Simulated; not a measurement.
# F on Ta(110): change of the work function, part 2 of 5

How does F on the hollow site change the work function of Ta(110) as the layer fills?

Plane-wave DFT, PBE-D3(BJ), built-in PAW (the session's first sound run).

So far, work function, upper face (eV): step 2 (the clean slab) 4.76.

## (3) Adsorbate added, k-mesh 6×6×1, coverage 0.25 ML

System of this step: Ta16F (F/Ta(110)). The cell holds 17 atoms: 16 Ta and 1 F. Its edges and angles: a = 5.733 Å, b = 5.733 Å, c = 26.499 Å, α = 90.0°, β = 90.0°, γ = 70.5°. Vacuum lies along c.

The clean slab as it ended is repeated in the plane and the adsorbate is set on one face; the cell's size fixes the coverage, and the k-mesh shrinks with it to keep the sampling density about even. Adsorbate and upper layers relax, since the dipole depends on the height.

The input, input.yaml:

```yaml
crystal:
  lattice:
    - [4.6810468914, -3.31, 0.0]
    - [4.6810468914, 3.31, 0.0]
    - [0.0, 0.0, 26.4987843916]
  atoms:
    - { symbol: Ta, position: [0.0, 0.0, 0.3396382214] }
    - { symbol: Ta, position: [0.25, 0.25, 0.4279639126] }
    - { symbol: Ta, position: [0.0, 0.0, 0.5150937025] }
    - { symbol: Ta, position: [0.25, 0.25, 0.5992799211] }
    - { symbol: Ta, position: [0.0, 0.5, 0.3396382214] }
    - { symbol: Ta, position: [0.25, 0.75, 0.4279639126] }
    - { symbol: Ta, position: [0.0, 0.5, 0.5150937025] }
    - { symbol: Ta, position: [0.25, 0.75, 0.5992799211] }
    - { symbol: Ta, position: [0.5, 0.0, 0.3396382214] }
    - { symbol: Ta, position: [0.75, 0.25, 0.4279639126] }
    - { symbol: Ta, position: [0.5, 0.0, 0.5150937025] }
    - { symbol: Ta, position: [0.75, 0.25, 0.5992799211] }
    - { symbol: Ta, position: [0.5, 0.5, 0.3396382214] }
    - { symbol: Ta, position: [0.75, 0.75, 0.4279639126] }
    - { symbol: Ta, position: [0.5, 0.5, 0.5150937025] }
    - { symbol: Ta, position: [0.75, 0.75, 0.5992799211] }
    - { symbol: F, position: [0.42, 0.42, 0.6603617786] }
kpoints:
  mp_grid: { grid: [6, 6, 1] }
hamiltonian:
  xc: pbe
  dispersion: d3bj
scf:
  occupations: { method: fermi_dirac, width: 0.1 }
  convergence: { dr2_threshold: 1.0e-08 }
efield:
  axis: 3
  dipole_correction: true
  ramp_position: 0.97
  ramp_width: 0.06
relax:
  f_tol: 0.02
  max_steps: 60
  constraints: [{ sites: [0, 1, 4, 5, 8, 9, 12, 13] }]
output:
  bader: true
  dos: { projected: true, e_range: [-8, 4] }
  write_potential: true
  write_density: true
  volumetric_format: npy
  elf: true
```

The run is started by

```
dft run input.yaml --threads 4 --pin off --max-ram 6144MiB --backend cpu --events-out ev --progress --plain --runs-dir out
```

Numbers of over 12 decimals in the logs are rounded to 6 here.

Log:

```text
[...]
Crystal: 17 atoms, lattice volume = 821.158 Å³
Basis set: ecut = 420 eV, 16129 PW (Γ), exchange–correlation on 80×80×360 points (8 copies of the dense FFT grid, shifted against one another)
Bands: 129, of which v1, the nominal top of the filled ones, is band 108 counted from 1 (107 counted from 0)
Symmetry: 2 space group operations
[...]
k-points: 13 of 36 (time reversal used)
[...]
SCF iter   1: F=—  HF=-159724.972312 eV  |F-HF|=—  |Δ(HF+E_count)|=         —  Δρ=6.82e-3  dr2=7.25e0  ethr=1.77e-3  p=-0.000 e·Å  D=-9.54e-5 V/Å  ΔV_dip=0.00 eV  dr2_dipole=7.88e-3  V_vac-E_F(+/−)=5.01/5.01 eV  ⟨swp⟩=10.3  Hψ=8511  notcnv=0
[...]
SCF iter  10: F=-159724.716856 eV  HF=-159724.716856 eV  |F-HF|=8.03e-9  |Δ(HF+E_count)|=   2.54e-8  Δρ=2.69e-7  dr2=1.54e-9  ethr=4.65e-12  p=0.002 e·Å  D=4.08e-4 V/Å  ΔV_dip=-0.01 eV  dr2_dipole=6.10e-11  V_vac-E_F(+/−)=4.80/4.81 eV  ⟨swp⟩=13.3  Hψ=12498  notcnv=0
SCF 1 converged in 10 iterations: F = -159724.716856 eV  dr2 = 1.54e-9
[...]
relax step   1: F+E_penalty+E_count = -159724.71685618 eV  Δ(F+E_penalty+E_count) = +0.000e0 eV  max|allowed force component| = 1.312e0 eV/Å  Δτ_max = 0.0000 Å  (10 SCF iters, accepted)
[...]
SCF iter  10: F=-159724.782510 eV  HF=-159724.782510 eV  |F-HF|=1.67e-8  |Δ(HF+E_count)|=   4.09e-8  Δρ=5.89e-7  dr2=4.98e-9  ethr=4.65e-12  p=0.055 e·Å  D=1.21e-2 V/Å  ΔV_dip=-0.32 eV  dr2_dipole=3.24e-10  V_vac-E_F(+/−)=4.50/4.82 eV  ⟨swp⟩=14.1  Hψ=13825  notcnv=0
SCF 2 converged in 10 iterations: F = -159724.782510 eV  dr2 = 4.98e-9
relax step   2: F+E_penalty+E_count = -159724.78251027 eV  Δ(F+E_penalty+E_count) = -6.565e-2 eV  max|allowed force component| = 1.467e0 eV/Å  Δτ_max = 0.1949 Å  (10 SCF iters, accepted)
SCF iter   1: F=—  HF=-159725.011638 eV  |F-HF|=—  |Δ(HF+E_count)|=         —  Δρ=4.38e-3  dr2=6.96e-1  ethr=1.99e-3  p=0.055 e·Å  D=1.21e-2 V/Å  ΔV_dip=-0.32 eV  dr2_dipole=8.96e-2  V_vac-E_F(+/−)=4.50/4.82 eV  ⟨swp⟩=5.5  Hψ=3425  notcnv=0  defer=7
[...]
SCF iter  10: F=-159724.957728 eV  HF=-159724.957728 eV  |F-HF|=1.03e-8  |Δ(HF+E_count)|=   2.84e-8  Δρ=3.80e-7  dr2=2.50e-9  ethr=4.65e-12  p=0.042 e·Å  D=9.17e-3 V/Å  ΔV_dip=-0.24 eV  dr2_dipole=7.08e-12  V_vac-E_F(+/−)=4.57/4.81 eV  ⟨swp⟩=13.7  Hψ=12796  notcnv=0
SCF 3 converged in 10 iterations: F = -159724.957728 eV  dr2 = 2.50e-9
relax step   3: F+E_penalty+E_count = -159724.95772844 eV  Δ(F+E_penalty+E_count) = -1.752e-1 eV  max|allowed force component| = 2.253e-1 eV/Å  Δτ_max = 0.0921 Å  (10 SCF iters, accepted)
[...]
relax step   4: F+E_penalty+E_count = -159724.97031062 eV  Δ(F+E_penalty+E_count) = -1.258e-2 eV  max|allowed force component| = 1.507e-1 eV/Å  Δτ_max = 0.0230 Å  (8 SCF iters, accepted)
[...]
relax step   5: F+E_penalty+E_count = -159724.97868456 eV  Δ(F+E_penalty+E_count) = -8.374e-3 eV  max|allowed force component| = 1.007e-1 eV/Å  Δτ_max = 0.0397 Å  (8 SCF iters, accepted)
[...]
relax step   6: F+E_penalty+E_count = -159724.98298129 eV  Δ(F+E_penalty+E_count) = -4.297e-3 eV  max|allowed force component| = 4.292e-2 eV/Å  Δτ_max = 0.0705 Å  (8 SCF iters, accepted)
[...]
relax step   7: F+E_penalty+E_count = -159724.98210231 eV  Δ(F+E_penalty+E_count) = +8.790e-4 eV  max|allowed force component| = 7.703e-2 eV/Å  Δτ_max = 0.0157 Å  (8 SCF iters, rejected (line search))
SCF iter   1: F=—  HF=-159724.984495 eV  |F-HF|=—  |Δ(HF+E_count)|=         —  Δρ=4.56e-4  dr2=4.14e-3  ethr=2.21e-5  p=0.052 e·Å  D=1.15e-2 V/Å  ΔV_dip=-0.31 eV  dr2_dipole=2.57e-6  V_vac-E_F(+/−)=4.51/4.81 eV  ⟨swp⟩=2.0  Hψ=2710  notcnv=0
[...]
SCF iter   7: F=-159724.983638 eV  HF=-159724.983638 eV  |F-HF|=1.49e-8  |Δ(HF+E_count)|=   6.41e-8  Δρ=6.94e-7  dr2=9.02e-9  ethr=4.65e-12  p=0.053 e·Å  D=1.17e-2 V/Å  ΔV_dip=-0.31 eV  dr2_dipole=6.07e-10  V_vac-E_F(+/−)=4.50/4.81 eV  ⟨swp⟩=13.6  Hψ=13958  notcnv=0
SCF 8 converged in 7 iterations: F = -159724.983638 eV  dr2 = 9.02e-9
relax step   8: F+E_penalty+E_count = -159724.98363829 eV  Δ(F+E_penalty+E_count) = -6.570e-4 eV  max|allowed force component| = 8.208e-3 eV/Å  Δτ_max = 0.0066 Å  (7 SCF iters, accepted)
NSCF: frozen V_eff on 13 k-points
[...]
SCF converged after 7 iterations
Free energy (F): -159724.983638 eV
[...]
Internal energy: -159724.281646 eV  (E = F + TS)
E sigma→0 (E₀):  -159724.632642 eV
Entropy (-TS):   -0.701992 eV (-41.294 meV/atom)
Fermi energy:    3.810667 eV
Dipole field:    D = 0.011682 V/Å  (p = 0.053014 e·Å, saw-weighted, corrected)
Work function:   Φ+ = 4.5042 eV   Φ− = 4.8138 eV
[...]
--- Forces (eV/Å), atoms counted from 1 ---
  atom   1  Ta     0.00288110    -0.00000000     0.48791820
  atom   2  Ta    -0.08125034    -0.00000000    -0.48616668
  atom   3  Ta     0.00815669     0.00000000    -0.00324633
  atom   4  Ta     0.00285529     0.00000000    -0.00264285
  atom   5  Ta     0.01049945     0.01797111     0.53652774
  atom   6  Ta     0.00739462    -0.03550832    -0.55644476
  atom   7  Ta     0.00074212     0.00007042     0.00117368
  atom   8  Ta    -0.00289384    -0.00048453     0.00087672
  atom   9  Ta     0.01049945    -0.01797111     0.53652774
  atom  10  Ta     0.00739462     0.03550832    -0.55644476
  atom  11  Ta     0.00074212    -0.00007042     0.00117368
  atom  12  Ta    -0.00289384     0.00048453     0.00087672
  atom  13  Ta    -0.00016876     0.00000000     0.59848676
  atom  14  Ta     0.03891131     0.00000000    -0.55933240
  atom  15  Ta     0.00167232     0.00000000     0.00073392
  atom  16  Ta    -0.00820752     0.00000000     0.00110711
  atom  17  F      0.00365270    -0.00000000    -0.00114945
  max |Σ_I F_I| component: 2.50e-5 eV/Å
--- Band table (eV; the first three rows and the last of 13) ---
  k-point 0: bands = [... 104 lower, 3.9160, 4.0023, 4.2115, 4.2624, 4.4322, 4.7675, 5.0324, 5.0329, ... 17 higher]
  k-point 1: bands = [... 104 lower, 3.7587, 3.8230, 3.9924, 4.1924, 4.4801, 4.5090, 4.5942, 4.6945, ... 17 higher]
  k-point 2: bands = [... 104 lower, 3.4931, 3.5847, 3.6355, 3.7022, 3.7545, 3.8275, 3.8932, 4.0554, ... 17 higher]
  k-point 12: bands = [... 104 lower, 3.8115, 3.9057, 3.9478, 4.0138, 4.0466, 4.0691, 4.1185, 4.1654, ... 17 higher]
--- Relaxed structure (8 steps of the walk, 7 accepted, 0 SCFs on fresh bases) ---
  F+E_penalty+E_count = -159724.98363829 eV   max|allowed force component| = 8.208e-3 eV/Å
  atoms:
    - { symbol: Ta, position: [0.0, 0.0, 0.339638] }
    - { symbol: Ta, position: [0.25, 0.25, 0.427964] }
    - { symbol: Ta, position: [-0.000450974, -0.000450974, 0.514747] }
    - { symbol: Ta, position: [0.241905, 0.241905, 0.599658] }
    - { symbol: Ta, position: [-5.551115123125783e-17, 0.5, 0.339638] }
    - { symbol: Ta, position: [0.25, 0.75, 0.427964] }
    - { symbol: Ta, position: [0.000571503, 0.497976, 0.514640] }
    - { symbol: Ta, position: [0.243051, 0.755492, 0.601772] }
    - { symbol: Ta, position: [0.5, -5.551115123125783e-17, 0.339638] }
    - { symbol: Ta, position: [0.75, 0.25, 0.427964] }
    - { symbol: Ta, position: [0.497976, 0.000571503, 0.514640] }
    - { symbol: Ta, position: [0.755492, 0.243051, 0.601772] }
    - { symbol: Ta, position: [0.5, 0.5, 0.339638] }
    - { symbol: Ta, position: [0.75, 0.75, 0.427964] }
    - { symbol: Ta, position: [0.499806, 0.499806, 0.516218] }
    - { symbol: Ta, position: [0.754630, 0.754630, 0.596056] }
    - { symbol: F, position: [0.434425, 0.434425, 0.652794] }
--- Bader charges: 17 sites ---
  site symbol  charge [e]  shift [e]
     0     Ta     -0.1086     0.0000
     1     Ta      0.1111     0.0000
     2     Ta      0.1456     0.0000
     3     Ta      0.0969     0.0004
     4     Ta     -0.1074     0.0000
     5     Ta      0.0981     0.0000
     6     Ta      0.1085     0.0000
     7     Ta      0.1478     0.0003
     8     Ta     -0.1074     0.0000
     9     Ta      0.0981     0.0000
    10     Ta      0.1085     0.0000
    11     Ta      0.1478     0.0003
    12     Ta     -0.1057     0.0000
    13     Ta      0.0980     0.0000
    14     Ta      0.1189     0.0000
    15     Ta     -0.0666     0.0000
    16      F     -0.7835     0.0011
  estimated error of the sums over rays = 7.5e-4 e
```

The job ended after 15 min (4 threads of Arm Neoverse N1, shared host; peak memory 2.9 GiB; 47 min of CPU time).

This run has no spin polarisation although its electron count is odd.

Step by step:

| step | energy less that of the first step (eV) | largest force component (eV/Å) |
| --- | --- | --- |
| 1 | 0.0000 | 1.3121 |
| 2 | -0.0657 | 1.4673 |
| 3 | -0.2409 | 0.2253 |
| 4 | -0.2535 | 0.1507 |
| 5 | -0.2618 | 0.1007 |
| 6 | -0.2661 | 0.0429 |
| 7 | -0.2652 | 0.0770 |
| 8 | -0.2668 | 0.0082 |

Relaxation step 7 was tried and not accepted.

The run keeps the 2 symmetry operations that it works with, so distortions that break them were not tested.

The atoms that moved most (Å):

```csv
atom,dx,dy,dz,length
F17,0.135,0.000,-0.201,0.242
Ta16,0.043,0.000,-0.085,0.096
Ta12,-0.007,-0.041,0.066,0.078
Ta8,-0.007,0.041,0.066,0.078
Ta4,-0.076,0.000,0.010,0.076
Ta15,-0.002,0.000,0.030,0.030
Ta7,-0.007,-0.009,-0.012,0.016
Ta11,-0.007,0.009,-0.012,0.016
```

Final coordinates:

```cif
data_structure
_symmetry_space_group_name_H-M 'P 1'
_symmetry_Int_Tables_number 1
_cell_length_a 5.7331
_cell_length_b 5.7331
_cell_length_c 26.4988
_cell_angle_alpha 90.000
_cell_angle_beta 90.000
_cell_angle_gamma 70.529
_cell_volume 821.16
loop_
_atom_site_label
_atom_site_type_symbol
_atom_site_fract_x
_atom_site_fract_y
_atom_site_fract_z
_atom_site_occupancy
Ta1 Ta 0.00000 0.00000 0.33964 1
Ta2 Ta 0.25000 0.25000 0.42796 1
Ta3 Ta 0.99955 0.99955 0.51475 1
Ta4 Ta 0.24191 0.24191 0.59966 1
Ta5 Ta 0.00000 0.50000 0.33964 1
Ta6 Ta 0.25000 0.75000 0.42796 1
Ta7 Ta 0.00057 0.49798 0.51464 1
Ta8 Ta 0.24305 0.75549 0.60177 1
Ta9 Ta 0.50000 0.00000 0.33964 1
Ta10 Ta 0.75000 0.25000 0.42796 1
Ta11 Ta 0.49798 0.00057 0.51464 1
Ta12 Ta 0.75549 0.24305 0.60177 1
Ta13 Ta 0.50000 0.50000 0.33964 1
Ta14 Ta 0.75000 0.75000 0.42796 1
Ta15 Ta 0.49981 0.49981 0.51622 1
Ta16 Ta 0.75463 0.75463 0.59606 1
F17 F 0.43442 0.43442 0.65279 1
```

This step gave:

| Property | Result |
| --- | --- |
| energy at zero smearing | -159724.6326 eV |
| work function, upper face | 4.504 eV |
| work function, lower face | 4.814 eV |
| dipole along the normal | 0.05301 e·Å |
| step between the vacuum levels | -0.3095 eV |

Running mean over 2.341 Å of the planar mean; the ramp of the sawtooth is left out. Electron's electrostatic potential energy less the Fermi level against z:

```csv
z (Å),electron's electrostatic potential energy less the Fermi level (eV)
3.5,4.81
4.0,4.81
4.5,4.81
5.0,4.80
5.5,4.75
6.0,4.62
6.5,4.21
7.0,2.96
7.5,-0.233
8.0,-5.18
8.5,-8.89
9.0,-10.1
9.5,-10.1
10.0,-10.0
10.5,-10.00
11.0,-9.98
11.5,-10.0
12.0,-10.2
12.5,-10.3
13.0,-10.2
13.5,-10.1
14.0,-10.3
14.5,-10.8
15.0,-10.9
15.5,-10.6
16.0,-10.5
16.5,-9.23
17.0,-5.19
17.5,-0.466
18.0,2.31
18.5,3.66
19.0,4.32
19.5,4.46
20.0,4.49
20.5,4.50
21.0,4.50
21.5,4.50
22.0,4.50
22.5,4.50
23.0,4.50
```

The density of states has structure finer than the step of the table below, so its rows give means over 0.25 eV, whole bins alone (the curve runs from -8 to 1.98 eV). Peaks (eV: height): -7.220: 33.2, -1.410: 36.7, -1.230: 32.2, -1.110: 42.8, -0.780: 34.0, -0.330: 30.4, 0.000: 28.4.

The density of states by energy, zero at the Fermi level; means over each step:

energy (eV), density of states (states/eV a cell) and a bar:
```
    -7.75        0.5 
    -7.50        9.2 #########
    -7.25       14.3 ##############
    -7.00        1.2 #
    -6.75        1.1 #
    -6.50        1.0 #
    -6.25        1.1 #
    -6.00        2.2 ##
    -5.75        2.3 ##
    -5.50        2.7 ##
    -5.25        1.8 #
    -5.00        2.0 ##
    -4.75        5.9 ######
    -4.50        4.5 ####
    -4.25        7.4 #######
    -4.00        9.0 #########
    -3.75       10.9 ###########
    -3.50        9.7 ##########
    -3.25       14.5 ##############
    -3.00       18.9 ###################
    -2.75       15.1 ###############
    -2.50       10.7 ###########
    -2.25       10.8 ###########
    -2.00        8.2 ########
    -1.75        7.5 #######
    -1.50       29.6 ##############################
    -1.25       27.7 ############################
    -1.00       25.8 ##########################
    -0.75       25.9 ##########################
    -0.50       23.4 ########################
    -0.25       26.6 ###########################
     0.00       21.5 ######################
     0.25       16.4 ################
     0.50       10.9 ###########
     0.75       10.6 ##########
     1.00       11.0 ###########
     1.25        9.9 ##########
     1.50       11.6 ###########
     1.75       10.8 ###########
```

Projected DOS per atom over height of the atomic layer and energy from the Fermi level. Layers: Ta4 Ta4 Ta4 Ta4 F from below.

Ten even steps from '0' (0.0 states/eV) to '9' (9.6 states/eV), each cell a mean:
```
00000
00000
00000
10000
11110
21110
11110
11110
00000
00000
01100
01100
00000
00000
00000
00000
00000
00000
00000
00000
00009
00001
```
Columns: height of the atomic layer (Å) from 9 to 17.3 (not evenly spaced); rows upwards: energy from the Fermi level (eV) from -7.96 to 1.95.

Valence density in the ca plane at fractional y = 0.000, with atoms of Ta within 0.2 Å of it. It is the smooth field of the valence electrons, not physical close to the nuclei.

Ten steps, logarithmic in the rise over the least value, from '0' (0.0 e/Å³) to '9' (4.3 e/Å³), each cell a mean:
```
99985444444589997444433211000000000000000000
88864444444468885444443221000000000000000000
55544444444445554444443221000000000000000000
44444444444444444444443211000000000000000000
56544444444445554444443211000000000000000000
89864444444468885444433211000000000000000000
99985444444589997444333211000000000000000000
99985443344699997544333211000000000000000000
99974444444589996444433211000000000000000000
77654444444457764444443211000000000000000000
44444444444444444444443221000000000000000000
44444444444444444444443321000000000000000000
67654444444457764444443221000000000000000000
99974444444589996444443221000000000000000000
99985443344699997544433221000000000000000000
```
Columns run along c (16.0 Å, from fractional 0.33 to 0.93 of the cell), rows up along a (5.7 Å). Atoms in or near the plane, at fractional coordinates: Ta at (0.34, 0.00), Ta at (0.51, 0.00), Ta at (0.34, 0.50), Ta at (0.51, 0.50).

Electrostatic potential energy in the ca plane at fractional y = 0.000, with atoms of Ta within 0.2 Å of it. With pseudopotentials it is smooth inside the atoms' cores, unlike the true potential.

Ten even steps from '0' (-57 eV) to '9' (8 eV), each cell a mean:
```
00048999999730015899999999999999999999999999
43468999999864347899999999999999999999999999
77789998899987788999889999999999999999999999
88899998899998889998889999999999999999999999
77789998899987788998889999999999999999999999
43468999999864357899999999999999999999999999
00048999999730015899999999999999999999999999
00047999999720005899999999999999999999999999
21258999999741136899999999999999999999999999
65679999999876568999899999999999999999999999
88899998899998889998889999999999999999999999
88899998899998889999889999999999999999999999
65679999999876568999899999999999999999999999
21258999999741136899999999999999999999999999
00047999999720005899999999999999999999999999
```
Columns run along c (16.0 Å, from fractional 0.33 to 0.93 of the cell; values clipped at the 3rd and 97th percentile), rows up along a (5.7 Å). Atoms in or near the plane, at fractional coordinates: Ta at (0.34, 0.00), Ta at (0.51, 0.00), Ta at (0.34, 0.50), Ta at (0.51, 0.50).

ELF in the ca plane at fractional y = 0.000, with atoms of Ta within 0.2 Å of it. It is the smooth field of the valence electrons, not physical close to the nuclei.

Ten even steps from '0' (0.00) to '9' (0.69), each cell a mean:
```
85873775564397596377556776531000000000000000
89844764466358973476445676421000000000000000
44446654467533334675555665421000000000000000
44567654467754346765456665310000000000000000
44446654467533334664456664210000000000000000
89844764466358973455456764210000000000000000
85873775565387596366567775210000000000000000
72784776664495287366667875310000000000000000
98963765565379895365456776420000000000000000
67535654466436653565445675421000000000000000
44456654467743335775455665421000000000000000
44456654467753346776556665421000000000000000
67535654466435643676556776431000000000000000
99963765565379994477656776531000000000000000
61784776664495287378656776531000000000000000
```
Columns run along c (16.0 Å, from fractional 0.33 to 0.93 of the cell), rows up along a (5.7 Å). Atoms in or near the plane, at fractional coordinates: Ta at (0.34, 0.00), Ta at (0.51, 0.00), Ta at (0.34, 0.50), Ta at (0.51, 0.50).

The relaxation took 8 steps and lowered the energy by 0.27 eV; the largest force on the free atoms ends at 0.0082 eV/Å.

By hand: a sheet of dipoles makes a step −p/(ε₀A) in the electron's potential. With e/ε₀ = 180.95 V·Å, p = 0.05301 e·Å and A = 30.99 Å², that is −180.95 × (0.05301) / 30.99 = -0.310 eV, and the two vacuum levels of the run differ by -0.310 eV.

The covered face has 4.50 eV, -0.25 eV against the clean one; the bare back face has moved by -0.01 eV, a measure of how thin the slab is.

(Continued in part 3 of 5.)

[Logs are printed without paths, hosts, clocks, repeated set-up lines and the standing remarks that a program may print on its own settings, such as how far it seeks lower states.]

[Hosts, paths, dates, database ids (printed as entryN), source tags and the programs' standing remarks are cut or masked in the printed files.]

[Maps of the electrostatic potential energy from the program leave out the sawtooth potential of an applied field or a dipole correction, so their vacuum need not be flat; planar profiles and work functions include it.]
